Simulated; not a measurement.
# One crystal, many levels of theory: Te2W (2H monolayer), part 2 of 2

Aim: the gap of Te2W (2H monolayer) at several levels of theory on one structure, with the time that each takes.

Density functionals, hybrids and G0W0, plane waves, PAW. Known limits of the many-body steps: finite bands, screening cutoff and k mesh; no spin-orbit coupling in G0W0; screening cutoff under 40 eV in some runs.

So far. Step 3 (PBEsol+SOC on the 6×6×1 mesh): Over mesh and listed points the gap is 0.915 eV, from k = (0.333, 0.333, 0.000) to k = (0.200, 0.200, 0.000). The least direct gap found is 1.023 eV, at k = (0.333, 0.333, 0.000). On the 6×6×1 mesh alone the same run gives 1.023 eV, so that mesh misses an edge of PBEsol+SOC: 1.023 − 0.915 = +0.108 eV.

## (5) G0W0@PBEsol, 9×9×1 mesh, 418 empty bands, screening to 70 eV

G0W0 replaces the xc potential by a self-energy built once from the orbitals of the start. Levels are corrected in the window of bands that the input names, at points of the mesh.

This step: G0W0 on PBEsol, plane waves, PAW.

File input.yaml:

```yaml
crystal:
  lattice:
    - [3.4502284554, 0.0, 0.0]
    - [-1.7251142277, 2.9879854912, 0.0]
    - [0.0, 0.0, 30.5]
  atoms:
    - { symbol: W, position: [0.3333333333, 0.6666666667, 0.5] }
    - { symbol: Te, position: [0.6666666667, 0.3333333333, 0.5597793862] }
    - { symbol: Te, position: [0.6666666667, 0.3333333333, 0.4402206138] }
  periodic: [true, true, false]
kpoints:
  mp_grid: { grid: [9, 9, 1] }
hamiltonian:
  xc: pbesol
scf:
  occupations: { method: fixed }
  convergence: { dr2_threshold: 1.0e-10 }
gw:
  n_empty_bands: 418
  ecut_chi: 70.0
  qp_bands: [v2, c2]
  qp_kpoints: band_edges
  screening: { model: contour_deformation }
```

Launch:

```
$ dft run input.yaml --threads 3 --pin off --max-ram 92160MiB --backend cuda --events-out ev --progress --plain --runs-dir out --devices 1 --max-vram 13GiB
```

Numbers of over 12 decimals in the logs are rounded to 6 here.

The log of the run:

```text
GPUs: using 1 of 1 available (devices: 1).
[...]
GPU FFT provider: cuFFT
GPU libraries: cuBLAS 13.8.2, cuFFT 12.4.0, cuSOLVER 12.3.4
Crystal: 3 atoms, lattice volume = 314.432 Å³
Basis set: ecut = 420 eV, 6089 PW (Γ)
Bands: 28, of which v1, the nominal top of the filled ones, is band 23 counted from 1 (22 counted from 0)
Symmetry: 12 space group operations
[...]
k-points: 12 of 81 (time reversal used)
[...]
10    25     -2.4564   -12.5132    -3.7048   -16.7803  0.7321    -1.8824    -1.8942  root
    11    22     -6.7118   -18.2767     1.9468   -16.0643  0.7081    -6.9808    -6.9774  root *
    11    23     -4.7152   -17.4145     0.2150   -17.1663  0.7221    -4.7484    -4.7484  root *
    11    24     -3.3578   -14.9762    -3.6109   -19.1802  0.7168    -2.7534    -2.7647  root *
    11    25     -2.7497   -12.4070    -3.6123   -16.5740  0.7351    -2.1845    -2.1951  root *
[key lines of the parts left out:]
SCF converged after 10 iterations
Free energy (F): -24059.766796 eV
Fermi energy:    -4.715231 eV
```

It took 76 s on 1 × NVIDIA H100 80GB HBM3 (shared by 6 runs) with 3 threads of AMD EPYC 7R13 (Zen 3), shared host; peak memory 2.2 GiB.

This step gave:

* bands summed: 441
* plane waves in the screening matrix: 443
* G0W0 gap over the corrected points: 1.901 eV
* k of the valence top: 0.3333, 0.3333, 0
* k of the conduction bottom: 0.1111, 0.2222, 0
* starting gap on the mesh: 1.357 eV
* Z at the valence top: 0.7221
* Z at the conduction bottom: 0.7322
* least direct G0W0 gap over the corrected points: 1.984 eV

Over 11 of 12 irreducible mesh points the G0W0 gap is 1.901 eV, from k = (0.333, 0.333, 0.000) to k = (0.111, 0.222, 0.000). The PBEsol gap of this run on the mesh is 1.357 eV. Other states bound it: the two that bound the G0W0 gap lie 1.374 eV apart in PBEsol, so state for state the correction is 1.901 − 1.374 = +0.527 eV, while gap against gap it is 1.901 − 1.357 = +0.544 eV. The program's warnings for this run: eigensolver not converged.

## (6) Gap and time by level

Each gap is the least one over the points named; times are wall times on shared hosts, not benchmarks. A G0W0 time includes the run's own self-consistent start. Runs with listed points see these and the mesh alone, so an edge that moves elsewhere is missed. Rows marked * are further runs, not shown as steps, whose inputs differ from the G0W0 step on the same start in the columns given; solver thresholds can differ too.

| level | mesh | files, cutoff | bands summed, screening | points | gap (eV) | valence top | conduction bottom | least direct gap (eV) | time |
| --- | --- | --- | --- | --- | --- | --- | --- | --- | --- |
| PBEsol | 6×6×1 | soft_2 PAW, 420 eV | - | mesh and path | 1.267 | (0.333, 0.333, 0.000) | (0.200, 0.200, 0.000) | 1.356 | 6.1 s |
| PBEsol+SOC | 6×6×1 | soft_2 PAW, 420 eV | - | mesh and listed points | 0.915 | (0.333, 0.333, 0.000) | (0.200, 0.200, 0.000) | 1.023 | 7 s |
| HSE06 | 6×6×1 | soft_2 PAW, 420 eV | - | mesh and listed points | 1.701 | (0.333, 0.333, 0.000) | (0.200, 0.200, 0.000) | 1.826 | 21 s |
| G0W0@PBEsol* | 9×9×1 | soft_2 PAW, 420 eV | 190, 38 eV | 11 of 12 irreducible mesh points | 1.878 | (0.333, 0.333, 0.000) | (0.111, 0.222, 0.000) | 2.001 | 35 s |
| G0W0@PBEsol | 9×9×1 | soft_2 PAW, 420 eV | 441, 70 eV | 11 of 12 irreducible mesh points | 1.901 | (0.333, 0.333, 0.000) | (0.111, 0.222, 0.000) | 1.984 | 76 s |

## (7) Summary of results

| Property | Result |
| --- | --- |
| PBEsol, over mesh and path | 1.267 eV |
| PBEsol+SOC, over mesh and listed points | 0.915 eV |
| HSE06, over mesh and listed points | 1.701 eV |
| G0W0@PBEsol (441 bands, 9×9×1), over 11 of 12 irreducible mesh points | 1.901 eV |
| known limits | finite bands, screening cutoff and k mesh; no spin-orbit coupling in G0W0; screening cutoff under 40 eV in some runs |

In words: The rows run from 0.915 eV (PBEsol+SOC) to 1.901 eV (G0W0@PBEsol (441 bands, 9×9×1)). They differ in mesh, bands and screening cutoff of G0W0 and the points over which the gap was sought as well as in level, so only pairs that share these are like for like. PBEsol+SOC against PBEsol: 0.915 − 1.267 = −0.352 eV, with the same mesh, set of files (read in its fully relativistic form for the spin-orbit run) and cutoff, and both edges at the same k points. The spin-orbit run sees mesh and listed points alone, so its gap is an upper bound: the coupling can move an edge off these points, the more so as this crystal has no centre of inversion, and the change over the zone, its sign included where it is small, is not known. HSE06 against PBEsol: 1.701 − 1.267 = +0.434 eV, with the same mesh, files and cutoff, and both edges at the same k points. G0W0@PBEsol (441 bands, 9×9×1) moves the gap of its own start on the mesh by 1.901 − 1.357 = +0.544 eV, with other states at the edges (they lie 1.374 eV apart at the start). Over mesh and path, PBEsol puts the conduction bottom at k = (0.200, 0.200, 0.000), where no G0W0 correction was computed. The G0W0 gap over the whole zone is therefore not known from this run; at its settings it can only be equal to or under the 1.901 eV found, and no correction is carried over from another point. For the start itself the gap is 1.267 eV over mesh and path and 1.357 eV on the mesh of the G0W0 run, in runs that differ in mesh (6×6×1 and 9×9×1). What spin-orbit coupling does to the G0W0 levels was not computed, so no sum with the G0W0 gap is formed. For G0W0@PBEsol: from 190 bands and 38 eV to 441 bands and 70 eV the gap moves by 1.901 − 1.878 = +0.023 eV; bands and screening cutoff rise together, so their parts are not told apart. Two runs can't test a law of convergence, so the limit is not known. For G0W0@PBEsol (441 bands, 9×9×1): the program's warnings for this run: eigensolver not converged. The G0W0 runs are scalar-relativistic. No pair of G0W0 runs that differ in the mesh alone is shown (9×9×1 is a supercell whose nearest images lie 31 Å apart), so the error from the mesh is not known here. G0W0 is shown with one set of atomic data (soft_2 PAW), so the error from the files is not known here. A screening cutoff under 40 eV is crude: G0W0@PBEsol with 190 bands at 38 eV.

[Paths, hosts, dates, memory and timing lines, banners, echoed tables and standing remarks are left out of the program output.]

[Logs are printed without paths, hosts, clocks, repeated set-up lines and the standing remarks that a program may print on its own settings, such as how far it seeks lower states.]

[Runs of the session that timed out or met a known fault of the program may be left out.]

[Cells called generated may have been cut or substituted from an entry of the Crystallography Open Database or the Materials Project.]

[Hosts, paths, dates, database ids (printed as entryN), source tags and the programs' standing remarks are cut or masked in the printed files.]
